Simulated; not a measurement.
# honeycomb SnS bilayer, AA': dipole of the cell against applied field, fitted and tested on a withheld row

System: honeycomb SnS bilayer, AA', 2 S and 2 Sn in the cell. Cell as run: a = 3.625, b = 3.625, c = 24.622 Å, angles 90.0, 90.0, 120.0°, 4 atoms. From the study “Honeycomb SnS bilayer (AA') in a perpendicular field”.

Method: plane-wave DFT, PBEsol-D3(BJ), built-in PAW (set soft_1); response to a field along the normal, atoms held; PAW set soft_1. The program's warnings: vacuum below Fermi and xc potential rough in thin density. Semilocal functionals give gaps that are too small, and excitons are not included. The field series itself is without spin-orbit coupling.

The table, with one value held back:

```tsv
applied field (V/Å)	dipole of the cell (e·Å)
-0.3	-0.0506
-0.1	?
0	0.1084
0.1	0.1608
0.5	0.3683
```

Fit the rows given and predict the dipole of the cell at applied field = -0.1 V/Å.

**Law.** In a weak field the induced dipole is proportional to the field, so the points should lie on a straight line whose intercept is the permanent dipole. In symbols, p = c0 + c1 F, with dipole of the cell in e·Å.

**Fit.** Least squares on 4 rows: the means are 0.075 for F and 0.146725 for the value; the sums about the means are Sxx = 0.3275 and Sxy = 0.171393. So c1 = Sxy/Sxx = 0.523336 and c0 = 0.146725 − c1 × 0.075 = 0.107475.

```tsv
applied field (V/Å)	computed	fit	computed − fit
-0.3	-0.0506	-0.04953	-0.00107
0	0.1084	0.10748	0.00092
0.1	0.1608	0.15981	0.00099
0.5	0.3683	0.36914	-0.00084
```

The slope, 0.523 e Å²/V, is the response of the cell; times 14.40 eV Å it is a polarisability volume α of 7.54 Å³. Over the cell's area of 11.38 Å², 4πα/A = 8.32 Å, which in a slab model is d (1 − 1/ε).

**Prediction.** At applied field = -0.1 V/Å the law predicts 0.05514 e·Å. The computed value is 0.0557 e·Å, 0.00056 above the prediction. The row lies between fitted rows, so this is an interpolation. The miss is smaller than the rms residual of the fit, 0.00096.

Wall times in the study that this comes from, which may hold more runs than are used here (PBEsol-D3(BJ), SnS, 4 atoms, k-mesh 12×12×1, cutoff 420 eV), all on 4 threads of Arm Neoverse V2, shared host:

| run | runs | wall time |
| --- | --- | --- |
| SCF, bands and DOS | 2 | 13 s each |
| SCF and bands | 3 | 7.1 to 7.3 s each |

[Logs are printed without paths, hosts, clocks, repeated set-up lines and the standing remarks that a program may print on its own settings, such as how far it seeks lower states.]

[Hosts, paths, dates, database ids (printed as entryN), source tags and the programs' standing remarks are cut or masked in the printed files.]

[Maps of the electrostatic potential energy from the program leave out the sawtooth potential of an applied field or a dipole correction, so their vacuum need not be flat; planar profiles and work functions include it.]
